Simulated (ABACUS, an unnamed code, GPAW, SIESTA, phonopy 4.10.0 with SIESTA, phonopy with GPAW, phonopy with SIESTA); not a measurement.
## Mg3SiS (Pm-3m): modes at Γ in several programs: from forces to phonons, SIESTA PBE DZP

phonopy 4.10.0 with SIESTA 5.4.2; DFT PBE, numerical atomic orbitals (DZP), PseudoDojo norm-conserving pseudopotentials converted to PSML.

The structure was built from a prototype and need not be the compound's stable phase.

Symmetry: Pm-3m, No. 221, cubic system. Conventional cell: a = 4.737 Å, b = 4.737 Å, c = 4.737 Å, α = 90.00°, β = 90.00°, γ = 90.00°. Nearest to Si lie 12 Mg at 3.35 Å. Nearest to S lie 6 Mg at 2.37 Å. Nearest to Mg lie 2 S at 2.37 Å. Farther neighbours and most contacts between anions are not listed.

Numbers from this step:

| Item | Value |
| --- | --- |
| highest optical zone-centre mode (no LO-TO term) | 513.9 cm⁻¹ |
| lowest optical zone-centre mode | -163.6 cm⁻¹ |

No LO-TO term; unit eigenvectors of the mass-weighted matrix. The modes at Γ (shares of kinetic energy by element, %) (negative means imaginary):

```
mode  frequency (cm⁻¹)  symmetry  Si %  S %  Mg %
   1            -163.6       T1u    23   13    64
   2            -163.6       T1u    23   13    64
   3            -163.6       T1u    23   13    64
   4            -115.9       T2u     0    0   100
   5            -115.9       T2u     0    0   100
   6            -115.9       T2u     0    0   100
   7               0.0       T1u    21   24    55
   8               0.0       T1u    21   24    55
   9               0.0       T1u    21   24    55
  10             138.8       T1u    56   28    16
  11             138.8       T1u    56   28    16
  12             138.8       T1u    56   28    16
  13             513.9       T1u     0   35    65
  14             513.9       T1u     0   35    65
  15             513.9       T1u     0   35    65
```

Displacements in mode 2 (-163.6 cm⁻¹), the largest set to 1:
```
Si1  0.00 -0.10 -0.80
S2   0.00 -0.07 -0.56
Mg3  0.00  0.13 -0.33
Mg4  0.00 -0.04  1.00
Mg5  0.00  0.13  1.00
```

Displacements in mode 5 (-115.9 cm⁻¹), the largest set to 1:
```
Si1  0.00  0.00  0.00
S2   0.00  0.00  0.00
Mg3  0.05 -0.15  0.00
Mg4 -0.05  0.00 -1.00
Mg5  0.00  0.15  1.00
```

The highest optical mode goes from 485 cm⁻¹ in the first level to 514 cm⁻¹ in the same cell.

What was run to get this?

The system, level and task follow from the heading and the kind of results. Meshes, cutoffs and thresholds can't be read from the results; these are the ones that the run used.

Input file phonons.py:

```python
import numpy as np
import phonopy

ph = phonopy.load('phonopy_disp.yaml', produce_fc=False, is_nac=False)
f = np.load('forces.npy')
ph.forces = f - f.mean(axis=1, keepdims=True)
ph.produce_force_constants()
ph.symmetrize_force_constants()
ph.run_qpoints([[0, 0, 0]])
print('THz', np.round(ph.qpoints.frequencies[0], 3))
ph.set_irreps([0, 0, 0], degeneracy_tolerance=0.05)
ph.show_irreps()
```

Started as:

```sh
$ python phonons.py
```

Measured cost: 2.2 min on 2 threads of AMD EPYC 7B13 (Zen 3), shared host (SIESTA, forces on displaced supercells, PBE, Mg3SiS, 5 atoms, k-mesh 8×8×8, basis DZP, supercell 1×1×1).

[Host names and launcher messages were left out of these logs when they were recorded.]

[Logs are printed without paths, hosts, clocks, repeated set-up lines and the standing remarks that a program may print on its own settings, such as how far it seeks lower states.]

[Hosts, paths, dates, database ids (printed as entryN), source tags and the programs' standing remarks are cut or masked in the printed files.]
